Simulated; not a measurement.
# How fast states decay through BaGa2GeSe3S3

A new crystal, BaGa2GeSe3S3: structure, gap and complex bands. It is built by putting Se for part of the S in the BaGa2GeS6 structure of space group P1, with the volume rescaled by atomic radii. The parent structure comes from the Materials Project.

Program: an electronic-structure code. Level of theory: PBE DFT, plane waves, PAW files, in the first sound run; inputs show where later runs differ. Results are calculated unless marked as measured.

Most raw output is cut from this account.

The structure was built from a prototype and need not be the compound's stable phase.

## Step 1: Set-up

The cell holds 10 atoms: 1 Ba, 2 Ga, 1 Ge, 3 S and 3 Se. Cell: a = 6.434 Å, b = 6.483 Å, c = 6.533 Å, α = 100.5°, β = 101.1°, γ = 99.8°. It derives from BaGa2GeS6. Se for part of the S in the BaGa2GeS6 structure of space group P1.

## Step 2: Cell and atoms at rest

The substituted atoms don't fit the parent's cell, so cell and atoms relax together. A small smearing keeps the run stable in case the gap closes on the way.

Input file input.yaml:

```yaml
crystal:
  lattice:
    - [6.4342803522, 0.0, 0.0]
    - [-1.1047776943, 6.3881568079, 0.0]
    - [-1.2558366906, -1.4197095972, 6.2518643273]
  atoms:
    - { symbol: Ba, position: [0.056727, 0.056865, 0.060529] }
    - { symbol: Ga, position: [0.51582, 0.665107, 0.243983] }
    - { symbol: Ga, position: [0.247504, 0.525247, 0.659409] }
    - { symbol: Ge, position: [0.663255, 0.243827, 0.52012] }
    - { symbol: S, position: [0.926525, 0.471231, 0.791283] }
    - { symbol: S, position: [0.796984, 0.936898, 0.481763] }
    - { symbol: S, position: [0.477284, 0.794768, 0.931554] }
    - { symbol: Se, position: [0.335878, 0.18399, 0.608931] }
    - { symbol: Se, position: [0.61523, 0.328398, 0.191703] }
    - { symbol: Se, position: [0.179632, 0.608509, 0.325565] }
kpoints:
  mp_grid: { grid: [4, 4, 4] }
scf:
  occupations: { method: gaussian, width: 0.03 }
hamiltonian:
  xc: pbe
output:
  forces: true
  stress: true
relax:
  f_tol: 0.02
  max_steps: 60
  cell: {}
```

Run with:

```console
$ dft run input.yaml --threads 2 --pin off --max-ram 4096MiB --backend cpu --events-out ev --progress --plain --runs-dir out
```

Elapsed: 5 min, on 2 threads of Arm Neoverse V1, shared host; peak memory 0.86 GiB; 9.9 min of CPU time.

Step by step:

| step | energy less that of the first step (eV) | largest force component (eV/Å) | pressure (GPa) | volume (Å³) |
| --- | --- | --- | --- | --- |
| 1 | 0.0000 | 1.3587 | 1.93 | 256.97 |
| 2 | -0.2643 | 0.3476 | 0.33 | 258.08 |
| 3 | -0.2971 | 0.0886 | -0.12 | 262.35 |
| 4 | -0.3016 | 0.0539 | -0.05 | 262.07 |
| 5 | -0.3049 | 0.0322 | 0.02 | 261.80 |
| 6 | -0.3060 | 0.0211 | 0.01 | 262.11 |
| 7 | -0.3071 | 0.0206 | 0.02 | 262.38 |
| 8 | -0.3074 | 0.0079 | 0.00 | 262.62 |
| 9* | -0.3081 | 0.0079 | 0.00 | 262.62 |

Relaxation steps marked * repeat the geometry before them on a plane-wave basis chosen anew for their cell, so energy and pressure can jump there.

| cell as run | before | after | change |
| --- | --- | --- | --- |
| a (Å) | 6.434 | 6.474 | +0.6 % |
| b (Å) | 6.483 | 6.529 | +0.7 % |
| c (Å) | 6.533 | 6.647 | +1.7 % |
| α (°) | 100.45 | 99.68 | -0.8 % |
| β (°) | 101.08 | 103.65 | +2.5 % |
| γ (°) | 99.81 | 99.80 | -0.0 % |
| volume (Å³/atom) | 25.70 | 26.26 | +2.2 % |

The atoms that moved most (Å, as changes of fractional coordinates times the final cell):

| atom | dx | dy | dz | length |
| --- | --- | --- | --- | --- |
| Ba1 | -0.125 | -0.006 | 0.102 | 0.161 |
| S5 | 0.118 | -0.072 | -0.037 | 0.144 |
| Se9 | -0.038 | -0.005 | -0.098 | 0.105 |
| Se10 | -0.079 | 0.034 | -0.041 | 0.095 |
| Ge4 | 0.088 | -0.019 | -0.020 | 0.092 |
| Ga2 | -0.016 | 0.064 | 0.001 | 0.066 |
| Ga3 | 0.030 | 0.025 | 0.046 | 0.060 |
| S7 | -0.037 | 0.022 | 0.037 | 0.057 |

Numbers from this step:

```yaml
free_energy: -36932.7693 eV
fermi_energy: 6.962 eV
pressure: 7.65e-4 GPa
```

The largest force component on a free atom ends at 0.0079 eV/Å.

## Step 3: Band edges

The energy window and the wavevectors of the next steps follow from the band edges, so these are searched first, off the mesh as well.

Input file input.yaml:

```yaml
crystal:
  lattice:
    - [6.472166446, 0.0004328387, -0.1564306311]
    - [-1.1108530699, 6.4341660632, 0.0393588668]
    - [-1.4153224883, -1.4178029687, 6.3378270009]
  atoms:
    - { symbol: Ba, position: [0.0413478875, 0.0594235317, 0.0762646574] }
    - { symbol: Ga, position: [0.5150968388, 0.6751020032, 0.2439911117] }
    - { symbol: Ga, position: [0.2546307069, 0.5307419164, 0.6667402987] }
    - { symbol: Ge, position: [0.6755391597, 0.2401684749, 0.5172709584] }
    - { symbol: S, position: [0.9415126443, 0.4588478698, 0.7858321727] }
    - { symbol: S, position: [0.7996548114, 0.9357018059, 0.4816213251] }
    - { symbol: S, position: [0.4735690087, 0.7994402176, 0.9372447238] }
    - { symbol: Se, position: [0.3415926543, 0.1789506983, 0.6112079112] }
    - { symbol: Se, position: [0.6052544012, 0.3241431264, 0.1759652462] }
    - { symbol: Se, position: [0.1666408871, 0.6123203557, 0.3187015947] }
kpoints:
  mp_grid: { grid: [4, 4, 4] }
  band_path: { path: [VBM, CBM], npoints: 30 }
scf:
  occupations: { method: fixed }
hamiltonian:
  xc: pbe
output:
  eigenvalues: true
  write_potential: true
  write_density: true
  volumetric_format: npy
```

Run time: 6.5 min. Hardware: 2 threads; peak memory 1.2 GiB.

This step gave:

- free energy: -36932.7694 eV
- Fermi energy: 5.957 eV
- gap on the k-mesh: 2.009 eV
- gap on path: 2.003 eV, by band count; negative where bands overlap
- direct gap on path: 2.106 eV
- edge places on path: 0, 0.5554 1/A along the path

The electronic bands at the labelled points (eV, zero at the Fermi level (highest filled level under fixed occupations); v1 is the highest filled band, c1 the lowest empty one):

| point | v4 | v3 | v2 | v1 | c1 | c2 | c3 | c4 |
| --- | --- | --- | --- | --- | --- | --- | --- | --- |
| VBM | -0.89 | -0.77 | -0.48 | 0.01 | 2.40 | 2.97 | 3.41 | 3.76 |
| halfway | -0.87 | -0.63 | -0.39 | -0.30 | 2.37 | 2.89 | 3.48 | 4.24 |
| CBM | -0.96 | -0.40 | -0.32 | -0.10 | 2.01 | 3.21 | 3.77 | 4.39 |

The searched edges give 2.00 eV, against 2.01 eV on the mesh.

## Step 4: Complex bands

This step: PBE DFT, plane waves, PAW files; complex bands by layer matching along the plane's normal.

The same crystal is laid in a cell whose first two vectors span the (001) plane (indices of the standard conventional cell, whose axes can be ordered otherwise than in the bulk input). At fixed energy and wavevector in the plane the solver finds all kz, real and complex. A few wavevectors are listed, (0, 0) and (0.2708, 0.276) in units of the plane's reciprocal vectors; the slowest state needn't be among them.

input.yaml, as its differences from that of step 3:

```diff
@@ -2,5 +2,5 @@
   lattice:
-    - [6.472166446, 0.0004328387, -0.1564306311]
-    - [-1.1108530699, 6.4341660632, 0.0393588668]
-    - [-1.4153224883, -1.4178029687, 6.3378270009]
+    - [6.474056629, 0.0, 0.0]
+    - [-1.111049587, 6.434252514, 0.0]
+    - [-1.568143014, -1.405446764, 6.304522264]
   atoms:
@@ -18,3 +18,2 @@
   mp_grid: { grid: [4, 4, 4] }
-  band_path: { path: [VBM, CBM], npoints: 30 }
 scf:
@@ -25,4 +24,6 @@
   eigenvalues: true
-  write_potential: true
-  write_density: true
-  volumetric_format: npy
+  transmission:
+    leads: [[0, 0]]
+    kpoints: [[0.0, 0.0], [0.2708, 0.276]]
+    e_range: [-1.0, 3.0]
+    de: 0.08
```

It took 3.4 min on 2 threads; peak memory 1.5 GiB.

Numbers from this step:

```
level to which the leads are filled                       : 1.004 eV from the Fermi level
decay constant at the filling level, zone centre          : 0.1765 Å⁻¹
decay constant at the filling level, slowest listed point : 0.1765 Å⁻¹
```

K parallel (0, 0); values up to 1.5 1/Å, a degenerate pair printed once or twice; energies at which all values exceed this have no row. Im kz of the slowest decaying states against energy, zero at the highest filled level on the SCF mesh:

| energy (eV) | decay 1 (Å⁻¹) | decay 2 (Å⁻¹) | decay 3 (Å⁻¹) | decay 4 (Å⁻¹) |
| --- | --- | --- | --- | --- |
| -1.00 | 0.0226 | 0.0792 | 0.184 | 0.240 |
| -0.84 | 0.0699 | 0.164 | 0.249 | 0.285 |
| -0.60 | 0.151 | 0.264 | 0.265 | 0.371 |
| -0.36 | 0.0993 | 0.113 | 0.258 | 0.298 |
| -0.20 | 0.121 | 0.160 | 0.252 | 0.301 |
| -0.04 | 0.0906 | 0.192 | 0.317 | 0.346 |
| 0.20 | 0.144 | 0.221 | 0.295 | 0.415 |
| 0.44 | 0.164 | 0.238 | 0.290 | 0.421 |
| 0.60 | 0.172 | 0.246 | 0.288 | 0.422 |
| 0.76 | 0.176 | 0.250 | 0.287 | 0.421 |
| 1.00 | 0.176 | 0.253 | 0.282 | 0.415 |
| 1.24 | 0.170 | 0.250 | 0.275 | 0.406 |
| 1.40 | 0.161 | 0.246 | 0.269 | 0.397 |
| 1.56 | 0.147 | 0.238 | 0.261 | 0.387 |
| 1.80 | 0.110 | 0.220 | 0.247 | 0.368 |
| 2.04 | 0.187 | 0.229 | 0.344 | 0.614 |
| 2.20 | 0.139 | 0.215 | 0.325 | 0.580 |
| 2.36 | 0.201 | 0.302 | 0.558 | 0.596 |
| 2.60 | 0.0909 | 0.215 | 0.261 | 0.531 |
| 2.84 | 0.223 | 0.224 | 0.507 | 0.507 |
| 3.00 | 0.189 | 0.225 | 0.479 | 0.490 |

K parallel (0.2708, 0.276); values up to 1.5 1/Å, a degenerate pair printed once or twice; energies at which all values exceed this have no row. Im kz of the slowest decaying states against energy, zero at the highest filled level on the SCF mesh:

| energy (eV) | decay 1 (Å⁻¹) | decay 2 (Å⁻¹) | decay 3 (Å⁻¹) | decay 4 (Å⁻¹) |
| --- | --- | --- | --- | --- |
| -1.00 | 0.0474 | 0.151 | 0.171 | 0.201 |
| -0.84 | 0.0699 | 0.108 | 0.157 | 0.160 |
| -0.60 | 0.146 | 0.151 | 0.157 | 0.268 |
| -0.36 | 0.0801 | 0.125 | 0.181 | 0.182 |
| -0.20 | 0.176 | 0.225 | 0.267 | 0.344 |
| -0.04 | 0.217 | 0.239 | 0.342 | 0.360 |
| 0.20 | 0.173 | 0.239 | 0.245 | 0.334 |
| 0.44 | 0.221 | 0.243 | 0.254 | 0.331 |
| 0.60 | 0.239 | 0.245 | 0.255 | 0.330 |
| 0.76 | 0.245 | 0.250 | 0.254 | 0.330 |
| 1.00 | 0.243 | 0.247 | 0.262 | 0.328 |
| 1.24 | 0.235 | 0.235 | 0.267 | 0.324 |
| 1.40 | 0.223 | 0.228 | 0.268 | 0.321 |
| 1.56 | 0.208 | 0.217 | 0.268 | 0.317 |
| 1.80 | 0.175 | 0.193 | 0.264 | 0.309 |
| 2.04 | 0.110 | 0.151 | 0.258 | 0.299 |
| 2.20 | 0.0933 | 0.251 | 0.291 | 0.315 |
| 2.36 | 0.225 | 0.282 | 0.296 | 0.302 |
| 2.60 | 0.118 | 0.128 | 0.197 | 0.260 |
| 2.84 | 0.101 | 0.139 | 0.148 | 0.210 |
| 3.00 | 0.143 | 0.172 | 0.218 | 0.238 |

At the listed wavevectors the last open channel is at -0.04 eV and the next at +2.04 eV on the grid. At +1.00 eV, the grid energy nearest the filling level (the middle of the gap on the SCF mesh), the slowest state at the listed wavevectors decays with κ = 0.176 Å⁻¹, its amplitude falling by e over 5.7 Å. Through 1 nm of this crystal that state's transmission falls by exp(−2 × 0.176 Å⁻¹ × 10 Å) = 0.029.

## Step 5: Band edges at another level

This step: PBEsol DFT, plane waves, PAW files.

The edges again with PBEsol, at the same atoms.

input.yaml, as its differences from that of step 4:

```diff
@@ -2,5 +2,5 @@
   lattice:
-    - [6.474056629, 0.0, 0.0]
-    - [-1.111049587, 6.434252514, 0.0]
-    - [-1.568143014, -1.405446764, 6.304522264]
+    - [6.472166446, 0.0004328387, -0.1564306311]
+    - [-1.1108530699, 6.4341660632, 0.0393588668]
+    - [-1.4153224883, -1.4178029687, 6.3378270009]
   atoms:
@@ -18,2 +18,3 @@
   mp_grid: { grid: [4, 4, 4] }
+  band_path: { path: [VBM, CBM], npoints: 30 }
 scf:
@@ -21,9 +22,4 @@
 hamiltonian:
-  xc: pbe
+  xc: pbesol
 output:
   eigenvalues: true
-  transmission:
-    leads: [[0, 0]]
-    kpoints: [[0.0, 0.0], [0.2708, 0.276]]
-    e_range: [-1.0, 3.0]
-    de: 0.08
```

Run time: 6.3 min. Hardware: 2 threads; peak memory 1.2 GiB.

This step gave:

| Item | Value |
| --- | --- |
| free energy | -36538.5251 eV |
| Fermi energy | 5.848 eV |
| gap on the k-mesh | 1.916 eV |
| gap on path | 1.911 eV, by band count; negative where bands overlap |
| direct gap on path | 2.016 eV |
| edge places on path | 0, 0.5517 1/A along the path |

Electronic bands along the path, in eV, zero at the Fermi level (highest filled level under fixed occupations); v1 is the highest filled band, c1 the lowest empty one:

| point | v4 | v3 | v2 | v1 | c1 | c2 | c3 | c4 |
| --- | --- | --- | --- | --- | --- | --- | --- | --- |
| VBM | -0.90 | -0.78 | -0.48 | 0.01 | 2.35 | 2.90 | 3.36 | 3.69 |
| halfway | -0.87 | -0.63 | -0.40 | -0.31 | 2.32 | 2.82 | 3.41 | 4.16 |
| CBM | -0.97 | -0.41 | -0.33 | -0.10 | 1.92 | 3.16 | 3.72 | 4.32 |

The searched edges give 1.91 eV, against 1.92 eV on the mesh.

## Step 6: Complex bands at another level

This step: PBEsol DFT, plane waves, PAW files; complex bands by layer matching along the plane's normal.

The complex bands at that level, over its own gap, at (0, 0) and (0.2708, 0.2708).

input.yaml, as its differences from that of step 5:

```diff
@@ -2,5 +2,5 @@
   lattice:
-    - [6.472166446, 0.0004328387, -0.1564306311]
-    - [-1.1108530699, 6.4341660632, 0.0393588668]
-    - [-1.4153224883, -1.4178029687, 6.3378270009]
+    - [6.474056629, 0.0, 0.0]
+    - [-1.111049587, 6.434252514, 0.0]
+    - [-1.568143014, -1.405446764, 6.304522264]
   atoms:
@@ -18,3 +18,2 @@
   mp_grid: { grid: [4, 4, 4] }
-  band_path: { path: [VBM, CBM], npoints: 30 }
 scf:
@@ -25 +24,6 @@
   eigenvalues: true
+  transmission:
+    leads: [[0, 0]]
+    kpoints: [[0.0, 0.0], [0.2708, 0.2708]]
+    e_range: [-1.0, 2.91]
+    de: 0.08
```

Elapsed: 2.7 min, on 2 threads; peak memory 1.8 GiB.

This step gave:

```
level to which the leads are filled                       : 0.9582 eV from the Fermi level
decay constant at the filling level, zone centre          : 0.1694 Å⁻¹
decay constant at the filling level, slowest listed point : 0.1694 Å⁻¹
```

K parallel (0, 0); values up to 1.5 1/Å, a degenerate pair printed once or twice; energies at which all values exceed this have no row. The Im kz of the slowest decaying states by energy, zero at the highest filled level on the SCF mesh:

| energy (eV) | decay 1 (Å⁻¹) | decay 2 (Å⁻¹) | decay 3 (Å⁻¹) | decay 4 (Å⁻¹) |
| --- | --- | --- | --- | --- |
| -1.00 | 0.0277 | 0.0694 | 0.182 | 0.237 |
| -0.84 | 0.0687 | 0.159 | 0.245 | 0.280 |
| -0.60 | 0.151 | 0.259 | 0.261 | 0.364 |
| -0.44 | 0.0113 | 0.0687 | 0.225 | 0.267 |
| -0.20 | 0.120 | 0.158 | 0.248 | 0.296 |
| -0.04 | 0.0895 | 0.189 | 0.313 | 0.336 |
| 0.12 | 0.130 | 0.210 | 0.300 | 0.402 |
| 0.36 | 0.154 | 0.230 | 0.286 | 0.411 |
| 0.52 | 0.163 | 0.238 | 0.285 | 0.413 |
| 0.76 | 0.169 | 0.246 | 0.282 | 0.412 |
| 0.92 | 0.169 | 0.247 | 0.279 | 0.408 |
| 1.08 | 0.166 | 0.247 | 0.275 | 0.402 |
| 1.32 | 0.154 | 0.242 | 0.266 | 0.390 |
| 1.48 | 0.141 | 0.235 | 0.259 | 0.380 |
| 1.72 | 0.104 | 0.219 | 0.246 | 0.362 |
| 1.88 | 0.0477 | 0.200 | 0.234 | 0.347 |
| 2.04 | 0.170 | 0.222 | 0.329 | 0.598 |
| 2.28 | 0.201 | 0.297 | 0.556 | 0.607 |
| 2.44 | 0.0772 | 0.204 | 0.269 | 0.537 |
| 2.68 | 0.0618 | 0.218 | 0.231 | 0.511 |
| 2.84 | 0.204 | 0.219 | 0.494 | 0.494 |

K parallel (0.2708, 0.2708); values up to 1.5 1/Å, a degenerate pair printed once or twice; energies at which all values exceed this have no row. Im kz of the slowest decaying states against energy, zero at the highest filled level on the SCF mesh:

| energy (eV) | decay 1 (Å⁻¹) | decay 2 (Å⁻¹) | decay 3 (Å⁻¹) | decay 4 (Å⁻¹) |
| --- | --- | --- | --- | --- |
| -1.0000 | 0.0437 | 0.148 | 0.191 | 0.198 |
| -0.7600 | 0.133 | 0.138 | 0.144 | 0.173 |
| -0.5200 | 0.0691 | 0.0855 | 0.134 | 0.298 |
| -0.2800 | 0.182 | 0.193 | 0.220 | 0.331 |
| -0.0400 | 0.213 | 0.237 | 0.334 | 0.360 |
| 0.2800 | 0.191 | 0.237 | 0.244 | 0.331 |
| 0.5200 | 0.227 | 0.241 | 0.249 | 0.328 |
| 0.7600 | 0.241 | 0.246 | 0.247 | 0.327 |
| 1.0000 | 0.237 | 0.239 | 0.257 | 0.324 |
| 1.2400 | 0.226 | 0.229 | 0.262 | 0.321 |
| 1.4800 | 0.205 | 0.215 | 0.263 | 0.315 |
| 1.7200 | 0.174 | 0.192 | 0.260 | 0.308 |
| 1.9600 | 0.114 | 0.154 | 0.254 | 0.298 |
| 2.2800 | 0.223 | 0.281 | 0.290 | 0.298 |
| 2.5200 | 0.111 | 0.118 | 0.194 | 0.254 |
| 2.7600 | 0.0997 | 0.144 | 0.146 | 0.204 |

At the listed wavevectors the last open channel is at -0.04 eV and the next at +1.96 eV on the grid. At +0.92 eV, the grid energy nearest the filling level (the middle of the gap on the SCF mesh), the slowest state at the listed wavevectors decays with κ = 0.169 Å⁻¹, its amplitude falling by e over 5.9 Å; the first such run, plane (001), gave 0.176 Å⁻¹.

## Step 7: Outcome

```yaml
band_gap: 2.00 eV
least_decay_constant_at_mid_gap_normal_to_001: 0.176 Å⁻¹
least_decay_constant_pbesol: 0.169 Å⁻¹
```

With PBE, the slowest decay at the wavevectors tried is κ = 0.176 Å⁻¹, normal to (001). Through such a film the transmission near mid-gap falls as exp(−2κd), a factor of ten every 6.5 Å. A free electron under a barrier of half the gap would need a mass of 0.12 mₑ to decay at this rate. With PBEsol the gap goes from 2.00 to 1.91 eV and the decay constant, over the first 2 listed wavevectors (which shift with the band edges), from 0.176 to 0.169 Å⁻¹. The compound is made up by substitution; its stability against other phases and against distortions of the cell's symmetry was not tested. A semilocal functional narrows gaps, so real decay constants are likely larger.

[Logs are printed without paths, hosts, clocks, repeated set-up lines and the standing remarks that a program may print on its own settings, such as how far it seeks lower states.]

[Hosts, paths, dates, database ids (printed as entryN), source tags and the programs' standing remarks are cut or masked in the printed files.]

[New means built here by substitution; the compound itself may be known and measured.]
